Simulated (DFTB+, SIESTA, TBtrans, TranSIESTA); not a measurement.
# Green-function transport: butadienedithiolate between two C chains, part 2 of 3

A study of how the conductance of butadienedithiolate between two C chains changes with the level of theory. The current runs along the third cell vector; the first and last atoms are layers of the leads.

SIESTA 5.4.2, TranSIESTA 5.4.2, TBtrans 5.4.2, DFTB+ 25.1 with libNEGF and DFTB+ 25.1; PBE, numerical atomic orbitals (DZP), PseudoDojo norm-conserving files converted to PSML; other levels are named step by step (the session's first sound run).

So far, transmission at the Fermi level: step 4 (T(E) at 0 V, case PBE, DZP) 0.341; step 6 (bias 0.5 V) 0.338. Also open channels of the lead: step 4 2.00.

### Step 8. Transmission and current under bias, case PBE, DZP, bias 1 V

This step: PBE, numerical atomic orbitals (DZP), PseudoDojo norm-conserving files converted to PSML; open system by non-equilibrium Green functions (TBtrans 5.4.2).

The input, TBT.fdf:

```
TS.Voltage 1.0 eV
%block TBT.k
  1 0 0 0.0
  0 1 0 0.0
  0 0 1 0.0
%endblock TBT.k
%block TBT.Contour.line
  from -2.0125 eV to 2.0125 eV
  delta 0.025 eV
  method mid-rule
%endblock TBT.Contour.line
TBT.T.Bulk true
TBT.DOS.Gf true
TBT.T.Eig 3
TBT.Elecs.Eta 0.0001 eV
TBT.DOS.A true
TBT.Current.Orb true
%include DEV.fdf
```

Started as:

```bash
OMP_NUM_THREADS=1 tbtrans TBT.fdf > dzp.tbt1.out
```

Wall time 10 s (1 MPI rank of Intel Xeon 6975P-C (Granite Rapids), shared host); peak memory 0.2 GiB.

One spin; bias 1 V. The transmission by energy, zero at the mean Fermi level:

energy (eV), transmission and a bar from the least value:
```
   -2.000      0.955 ############################
   -1.900      0.957 ############################
   -1.800      0.964 #############################
   -1.700      0.974 #############################
   -1.600      0.986 ##############################
   -1.500      0.994 ##############################
   -1.425      0.997 ##############################
   -1.400      0.996 ##############################
   -1.300      0.987 ##############################
   -1.200      0.964 #############################
   -1.100      0.925 ###########################
   -1.000      0.872 #########################
   -0.900      0.807 ######################
   -0.800      0.736 ###################
   -0.700      0.665 #################
   -0.600      0.597 ##############
   -0.500      0.535 ###########
   -0.400      0.479 #########
   -0.300      0.432 #######
   -0.200      0.391 #####
   -0.100      0.357 ####
    0.000      0.330 ###
    0.100      0.307 ##
    0.200      0.290 #
    0.300      0.276 #
    0.400      0.267 
    0.500      0.261 
    0.600      0.258 
    0.700      0.259 
    0.800      0.264 
    0.900      0.273 #
    1.000      0.287 #
    1.100      0.306 ##
    1.200      0.333 ###
    1.300      0.369 #####
    1.400      0.417 ######
    1.500      0.481 #########
    1.600      0.566 #############
    1.700      0.679 #################
    1.800      0.799 ######################
    1.900      0.910 ##########################
    2.000      0.991 ##############################
```

The current is 27.3 μA for both spins, so I/V is 0.353 G0. TBtrans prints one spin, half of that.

### Step 9. Current against voltage, case PBE, DZP

This step: PBE, numerical atomic orbitals (DZP), PseudoDojo norm-conserving files converted to PSML; open system by non-equilibrium Green functions (SIESTA post-processed).

The currents of all voltages are gathered, beside the estimate that a fixed zero-bias T(E) would give.

The current through one cell, both spins by bias:

```tsv
bias (V)	self-consistent (μA)	from the zero-bias transmission (μA)
0.000	0	0
0.500	13.3	13.5
1.000	27.3	28.3
```

### Step 10. The junction at zero bias, case basis SZ

This step: PBE, numerical atomic orbitals (SZ), PseudoDojo norm-conserving files converted to PSML; open system by non-equilibrium Green functions (TranSIESTA 5.4.2).

Changed here: basis SZ. A smaller basis is cheaper as a rule and a larger one more complete; the conductance shows what that is worth. The electrode was run again at this level first.

The input, DEV.fdf:

```
SystemLabel DEV
NumberOfAtoms 26
NumberOfSpecies 3
%block ChemicalSpeciesLabel
  1 6 C
  2 16 S
  3 1 H
%endblock ChemicalSpeciesLabel
LatticeConstant 1.0 Ang
%block LatticeVectors
  10.735780 0.000000 0.000000
  0.000000 9.000000 0.000000
  0.000000 0.000000 28.089054
%endblock LatticeVectors
AtomicCoordinatesFormat Ang
%block AtomicCoordinatesAndAtomicSpecies
  5.367890 4.500000 0.640000 1
  5.367890 4.500000 1.920000 1
  5.367890 4.500000 3.200000 1
  5.367890 4.500000 4.480000 1
  5.367890 4.500000 5.760000 1
  5.367890 4.500000 7.040000 1
  5.367890 4.500000 8.320000 1
  5.367890 4.500000 9.600000 1
  4.181592 4.499996 10.886544 2
  4.214478 4.499996 12.615867 1
  6.316402 4.499999 12.811223 3
  3.250003 4.499993 13.115964 3
  5.354812 4.499998 13.320422 1
  5.380971 4.499998 14.768632 1
  7.485780 4.499994 14.973092 3
  4.419381 4.500001 15.277831 3
  6.521305 4.499996 15.473188 1
  6.554191 4.499996 17.202511 2
  5.367890 4.500000 18.489054 1
  5.367890 4.500000 19.769054 1
  5.367890 4.500000 21.049054 1
  5.367890 4.500000 22.329054 1
  5.367890 4.500000 23.609054 1
  5.367890 4.500000 24.889054 1
  5.367890 4.500000 26.169054 1
  5.367890 4.500000 27.449054 1
%endblock AtomicCoordinatesAndAtomicSpecies
XC.Functional GGA
XC.Authors PBE
PAO.BasisSize SZ
PAO.EnergyShift 0.01 Ry
PAO.SplitNorm 0.15
Mesh.Cutoff 250 Ry
ElectronicTemperature 300 K
Spin non-polarized
MaxSCFIterations 200
SCF.MustConverge true
SCF.DM.Tolerance 0.002
SCF.H.Tolerance 0.03 eV
TS.SCF.DM.Tolerance 0.0001
TS.SCF.H.Tolerance 2.205e-04 Ry
SCF.Mixer.Method Pulay
SCF.Mixer.Weight 0.1
SCF.Mixer.History 10
WriteMullikenPop 1
%block kgrid.MonkhorstPack
  1 0 0 0.0
  0 1 0 0.0
  0 0 6 0.0
%endblock kgrid.MonkhorstPack
%block TS.Elecs
  Left
  Right
%endblock TS.Elecs
%block TS.Elec.Left
  HS ELEC.TSHS
  chemical-potential Left
  semi-inf-direction -A3
  electrode-position 1
  bulk true
  Eta 0.0001 eV
  Out-of-core true
  tbt.Out-of-core false
%endblock TS.Elec.Left
%block TS.Elec.Right
  HS ELEC.TSHS
  chemical-potential Right
  semi-inf-direction +A3
  electrode-position end -1
  bulk true
  Eta 0.0001 eV
  Out-of-core true
  tbt.Out-of-core false
%endblock TS.Elec.Right
%block TS.ChemPots
  Left
  Right
%endblock TS.ChemPots
%block TS.ChemPot.Left
  mu V/2
  contour.eq
    begin
      C-Left
      T-Left
    end
%endblock TS.ChemPot.Left
%block TS.Contour.C-Left
  part circle
  from -40.0 eV + V/2 to -10 kT + V/2
  points 25
  method g-legendre
%endblock TS.Contour.C-Left
%block TS.Contour.T-Left
  part tail
  from prev to inf
  points 10
  method g-fermi
%endblock TS.Contour.T-Left
%block TS.ChemPot.Right
  mu -V/2
  contour.eq
    begin
      C-Right
      T-Right
    end
%endblock TS.ChemPot.Right
%block TS.Contour.C-Right
  part circle
  from -40.0 eV - V/2 to -10 kT - V/2
  points 25
  method g-legendre
%endblock TS.Contour.C-Right
%block TS.Contour.T-Right
  part tail
  from prev to inf
  points 10
  method g-fermi
%endblock TS.Contour.T-Right
TS.Elecs.Neglect.Principal true
TS.Contours.Eq.Pole 2.5 eV
%block TS.Contours.nEq
  neq
%endblock TS.Contours.nEq
%block TS.Contour.nEq.neq
  part line
  from -|V|/2 - 5 kT to |V|/2 + 5 kT
  delta 0.02 eV
  method mid-rule
%endblock TS.Contour.nEq.neq
Diag.ParallelOverK true
SaveElectrostaticPotential true
DM.UseSaveDM true
SolutionMethod transiesta
TS.Voltage 0 eV
TS.SCF.dQ.Converge false
TS.Contours.nEq.Eta 0.005 eV
```

Started as:

```bash
OMP_NUM_THREADS=1 siesta DEV.fdf > szp.scf0.out
```

Elapsed: 44 s, on 1 MPI rank; peak memory 0.46 GiB.

This step gave:

* orbitals: 92
* excess charge of the open region: 0.0318 e

The open region is not held to a fixed charge; it ends 0.032 electron over neutrality, which can shift levels. The largest force on an atom between the electrode layers and over 3 Å from them is 6.2 eV/Å, so this geometry lies far from its minimum at this level.

### Step 11. T(E) at 0 V, case basis SZ

This step: PBE, numerical atomic orbitals (SZ), PseudoDojo norm-conserving files converted to PSML; open system by non-equilibrium Green functions (TBtrans 5.4.2).

TBT.fdf, as its differences from that of step 8:

```diff
@@ -1,2 +1,2 @@
-TS.Voltage 1.0 eV
+TS.Voltage 0 eV
 %block TBT.k
```

Started as:

```bash
OMP_NUM_THREADS=1 tbtrans TBT.fdf > szp.tbt0.out
```

Wall time 1.2 s (1 MPI rank); peak memory 0.2 GiB.

One spin. Transmission against energy, zero at the Fermi level:

```tsv
energy (eV)	transmission
-2.000	0.994
-1.900	0.996
-1.800	1.00
-1.700	1.01
-1.600	1.01
-1.500	1.01
-1.400	0.992
-1.300	0.961
-1.200	0.912
-1.100	0.847
-1.000	0.771
-0.900	0.691
-0.800	0.611
-0.700	0.537
-0.600	0.471
-0.500	0.413
-0.400	0.365
-0.300	0.324
-0.200	0.290
-0.100	0.262
0.000	0.239
0.100	0.220
0.200	0.206
0.300	0.194
0.400	0.186
0.500	0.180
0.600	0.176
0.700	0.176
0.800	0.177
0.900	0.182
1.000	0.190
1.100	0.203
1.200	0.221
1.300	0.246
1.400	0.282
1.500	0.332
1.600	0.404
1.700	0.507
1.800	0.651
1.900	0.829
2.000	0.978
```

The conductance is 0.239 G0, 30 % under that of the case PBE, DZP. The largest eigenchannels at the Fermi level pass 0.24 and 0.0026. The thermopower is positive, since T(E) falls through the Fermi level.

### Step 12. The source contact, case DFTB, mio

This step: DFTB with the mio-1-1 Slater-Koster set, self-consistent charges, non-equilibrium Green functions with a Poisson solver (DFTB+ 25.1 with libNEGF).

Changed here: DFTB, mio. A cheaper Hamiltonian on the same geometry shows what the approximation costs. DFTB+ wants the junction with two more principal layers on either side as contacts, as in geo.gen. Each contact's Hamiltonian, charges and Fermi level come from a bulk run of its two layers; for a wire the k-points stand on the first axis by the program's rule. The drain runs alike.

The input, dftb_in.hsd:

```
Geometry = GenFormat {
  <<< "geo.gen"
}
Transport {
  Device {
    AtomRange = 1 26
    FirstLayerAtoms = 1 7 21
  }
  Contact {
    Id = "source"
    AtomRange = 27 38
  }
  Contact {
    Id = "drain"
    AtomRange = 39 50
  }
  Task = ContactHamiltonian {
    ContactId = "source"
  }
}
Hamiltonian = DFTB {
  SCC = Yes
  SccTolerance = 1e-05
  MaxSccIterations = 250
  Mixer = Broyden {
    MixingParameter = 0.05
  }
  SlaterKosterFiles = Type2FileNames {
    Prefix = "skf/"
    Separator = "-"
    Suffix = ".skf"
  }
  MaxAngularMomentum {
    C = "p"
    S = "d"
    H = "s"
  }
  TruncateSKRange = {
    SKMaxDistance [Angstrom] = 5.76
    HardCutoff = Yes
  }
  Filling = Fermi {
    Temperature [K] = 300
  }
  KPointsAndWeights = SupercellFolding {
    24 0 0
    0 1 0
    0 0 1
    0.5 0.0 0.0
  }
}
ParserOptions {
  ParserVersion = 14
}
```

The input, geo.gen:

```
50 C
  C S H
   1 1     5.367890     4.500000     0.640000
   2 1     5.367890     4.500000     1.920000
   3 1     5.367890     4.500000     3.200000
   4 1     5.367890     4.500000     4.480000
   5 1     5.367890     4.500000     5.760000
   6 1     5.367890     4.500000     7.040000
   7 1     5.367890     4.500000     8.320000
   8 1     5.367890     4.500000     9.600000
   9 2     4.181592     4.499996    10.886544
  10 1     4.214478     4.499996    12.615867
  11 3     6.316402     4.499999    12.811223
  12 3     3.250003     4.499993    13.115964
  13 1     5.354812     4.499998    13.320422
  14 1     5.380971     4.499998    14.768632
  15 3     7.485780     4.499994    14.973092
  16 3     4.419381     4.500001    15.277831
  17 1     6.521305     4.499996    15.473188
  18 2     6.554191     4.499996    17.202511
  19 1     5.367890     4.500000    18.489054
  20 1     5.367890     4.500000    19.769054
  21 1     5.367890     4.500000    21.049054
  22 1     5.367890     4.500000    22.329054
  23 1     5.367890     4.500000    23.609054
  24 1     5.367890     4.500000    24.889054
  25 1     5.367890     4.500000    26.169054
  26 1     5.367890     4.500000    27.449054
  27 1     5.367890     4.500000    -7.040000
  28 1     5.367890     4.500000    -5.760000
  29 1     5.367890     4.500000    -4.480000
  30 1     5.367890     4.500000    -3.200000
  31 1     5.367890     4.500000    -1.920000
  32 1     5.367890     4.500000    -0.640000
  33 1     5.367890     4.500000   -14.720000
  34 1     5.367890     4.500000   -13.440000
  35 1     5.367890     4.500000   -12.160000
  36 1     5.367890     4.500000   -10.880000
  37 1     5.367890     4.500000    -9.600000
  38 1     5.367890     4.500000    -8.320000
  39 1     5.367890     4.500000    28.729054
  40 1     5.367890     4.500000    30.009054
  41 1     5.367890     4.500000    31.289054
  42 1     5.367890     4.500000    32.569054
  43 1     5.367890     4.500000    33.849054
  44 1     5.367890     4.500000    35.129054
  45 1     5.367890     4.500000    36.409054
  46 1     5.367890     4.500000    37.689054
  47 1     5.367890     4.500000    38.969054
  48 1     5.367890     4.500000    40.249054
  49 1     5.367890     4.500000    41.529054
  50 1     5.367890     4.500000    42.809054
```

Started as:

```bash
OMP_NUM_THREADS=1 dftb+ > mio11.source.out
```

Numbers from this step:

| Quantity | Value |
| --- | --- |
| Fermi energy | -4.966 eV |

### Step 13. T(E) at 0 V, case DFTB, mio

Changed here: DFTB, mio. A cheaper Hamiltonian on the same geometry shows what the approximation costs. The hoppings are cut so that a layer touches its neighbours alone. The energy range is centred on the contact run's Fermi level.

dftb_in.hsd, as its differences from that of step 12:

```diff
@@ -11,2 +11,4 @@
     AtomRange = 27 38
+    Potential [eV] = 0
+    Temperature [K] = 300
   }
@@ -15,6 +17,6 @@
     AtomRange = 39 50
+    Potential [eV] = 0
+    Temperature [K] = 300
   }
-  Task = ContactHamiltonian {
-    ContactId = "source"
-  }
+  Task = UploadContacts {}
 }
@@ -44,7 +46,25 @@
   }
-  KPointsAndWeights = SupercellFolding {
-    24 0 0
-    0 1 0
-    0 0 1
-    0.5 0.0 0.0
+  Electrostatics = Poisson {
+    PoissonBox [Angstrom] = 18.24 14.00 28.09
+    MinimalGrid [Angstrom] = 0.5 0.5 0.5
+    PoissonAccuracy = 1e-6
+    SavePotential = Yes
+  }
+  Solver = GreensFunction {
+    Delta = 1e-05
+    ContourPoints = 20 20
+    LowestEnergy [eV] = -40.0
+    RealAxisStep [eV] = 0.02
+    EnclosedPoles = 3
+  }
+}
+Analysis {
+  TunnelingAndDos {
+    EnergyRange [eV] = -6.9659 -2.9659
+    EnergyStep [eV] = 0.025
+    Delta = 1e-05
+    Region {
+      Atoms = 7:20
+      Label = "channel"
+    }
   }
```

geo.gen is that of step 12.

Started as:

```bash
OMP_NUM_THREADS=1 dftb+ > mio11.v0.out
```

One spin. Transmission against energy, zero at the Fermi level:

energy (eV), transmission and a bar from the least value:
```
   -2.000       1.02 ##############################
   -1.900       1.02 ##############################
   -1.800       1.02 ##############################
   -1.700       1.01 ##############################
   -1.600       1.01 #############################
   -1.500       1.01 #############################
   -1.400       1.01 #############################
   -1.300       1.01 #############################
   -1.200       1.00 #############################
   -1.100       0.97 ############################
   -1.000       0.92 ##########################
   -0.900       0.85 ########################
   -0.800       0.77 #####################
   -0.700       0.68 #################
   -0.600       0.60 ##############
   -0.500       0.52 ###########
   -0.400       0.45 #########
   -0.300       0.39 ######
   -0.200       0.34 #####
   -0.100       0.31 ###
    0.000       0.28 ##
    0.100       0.26 #
    0.200       0.24 #
    0.300       0.23 
    0.400       0.22 
    0.500       0.22 
    0.600       0.22 
    0.700       0.22 
    0.800       0.23 
    0.900       0.24 #
    1.000       0.26 ##
    1.100       0.29 ###
    1.200       0.32 ####
    1.300       0.37 ######
    1.400       0.44 ########
    1.500       0.53 ############
    1.600       0.65 ################
    1.700       0.78 #####################
    1.800       0.92 ##########################
    1.900       1.00 #############################
    1.925       1.00 #############################
    2.000       0.97 ############################
```

The conductance is 0.279 G0, 18 % under that of the case PBE, DZP. The thermopower is positive, since T(E) falls through the Fermi level.

### Step 14. Transmission and current under bias, case DFTB, mio, bias 0.5 V

dftb_in.hsd, as its differences from that of step 13:

```diff
@@ -11,3 +11,3 @@
     AtomRange = 27 38
-    Potential [eV] = 0
+    Potential [eV] = -0.25
     Temperature [K] = 300
@@ -17,3 +17,3 @@
     AtomRange = 39 50
-    Potential [eV] = 0
+    Potential [eV] = 0.25
     Temperature [K] = 300
@@ -59,2 +59,3 @@
   }
+  ReadInitialCharges = Yes
 }
```

geo.gen is that of step 13.

Started as:

```bash
OMP_NUM_THREADS=1 dftb+ > mio11.v0.5.out
```

One spin; bias 0.5 V. The transmission by energy, zero at the mean Fermi level:

energy (eV), transmission and a bar from the least value:
```
   -2.000       1.02 ##############################
   -1.900       1.02 ##############################
   -1.800       1.01 ##############################
   -1.700       1.00 ##############################
   -1.600       1.00 #############################
   -1.500       1.00 #############################
   -1.400       1.00 #############################
   -1.300       1.00 #############################
   -1.200       0.99 #############################
   -1.100       0.96 ############################
   -1.000       0.91 ##########################
   -0.900       0.85 ########################
   -0.800       0.77 #####################
   -0.700       0.68 #################
   -0.600       0.59 ##############
   -0.500       0.51 ###########
   -0.400       0.44 #########
   -0.300       0.39 ######
   -0.200       0.34 #####
   -0.100       0.30 ###
    0.000       0.28 ##
    0.100       0.25 #
    0.200       0.24 #
    0.300       0.23 
    0.400       0.22 
    0.500       0.22 
    0.600       0.22 
    0.700       0.22 
    0.800       0.23 #
    0.900       0.24 #
    1.000       0.26 ##
    1.100       0.29 ###
    1.200       0.33 ####
    1.300       0.38 ######
    1.400       0.45 #########
    1.500       0.54 ############
    1.600       0.66 #################
    1.700       0.80 ######################
    1.800       0.93 ###########################
    1.900       1.00 #############################
    1.925       1.00 #############################
    2.000       0.96 ############################
```

The current is 11.0 μA for both spins, so I/V is 0.284 G0. In DFTB+ a contact's Potential is electrostatic, so its electron level is E_F less that, and the printed current has the other sign. By hand: Landauer's sum over the window from -0.25 to 0.25 eV: T at five even points is 0.363, 0.313, 0.276, 0.250, 0.232, Simpson's rule gives a mean of 0.283, and I ≈ 77.48 µS × 0.283 × 0.5 V = 11.0 μA, with sharp Fermi edges.

### Step 15. Transmission and current under bias, case DFTB, mio, bias 1 V

dftb_in.hsd, as its differences from that of step 14:

```diff
@@ -11,3 +11,3 @@
     AtomRange = 27 38
-    Potential [eV] = -0.25
+    Potential [eV] = -0.5
     Temperature [K] = 300
@@ -17,3 +17,3 @@
     AtomRange = 39 50
-    Potential [eV] = 0.25
+    Potential [eV] = 0.5
     Temperature [K] = 300
```

geo.gen is that of step 14.

Started as:

```bash
OMP_NUM_THREADS=1 dftb+ > mio11.v1.out
```

One spin; bias 1 V. The transmission by energy, zero at the mean Fermi level:

```tsv
energy (eV)	transmission
-2.000	1.000
-1.800	0.983
-1.600	0.970
-1.400	0.969
-1.200	0.957
-1.000	0.888
-0.800	0.746
-0.600	0.577
-0.400	0.433
-0.200	0.333
0.000	0.270
0.200	0.234
0.400	0.217
0.600	0.217
0.800	0.234
1.000	0.272
1.200	0.344
1.400	0.473
1.600	0.694
1.800	0.952
1.900	0.999
2.000	0.938
```

The current is 23.2 μA for both spins, so I/V is 0.299 G0.

### Step 16. The I-V curve, case DFTB, mio

Self-consistent under bias. Current through one cell, both spins against bias:

```tsv
bias (V)	current through one cell, both spins (μA)
0.000	0
0.500	11.0
1.000	23.2
```

(Part 2 of 3 ends here.)

[Logs are printed without paths, hosts, clocks, repeated set-up lines and the standing remarks that a program may print on its own settings, such as how far it seeks lower states.]

[Hosts, paths, dates, database ids (printed as entryN), source tags and the programs' standing remarks are cut or masked in the printed files.]
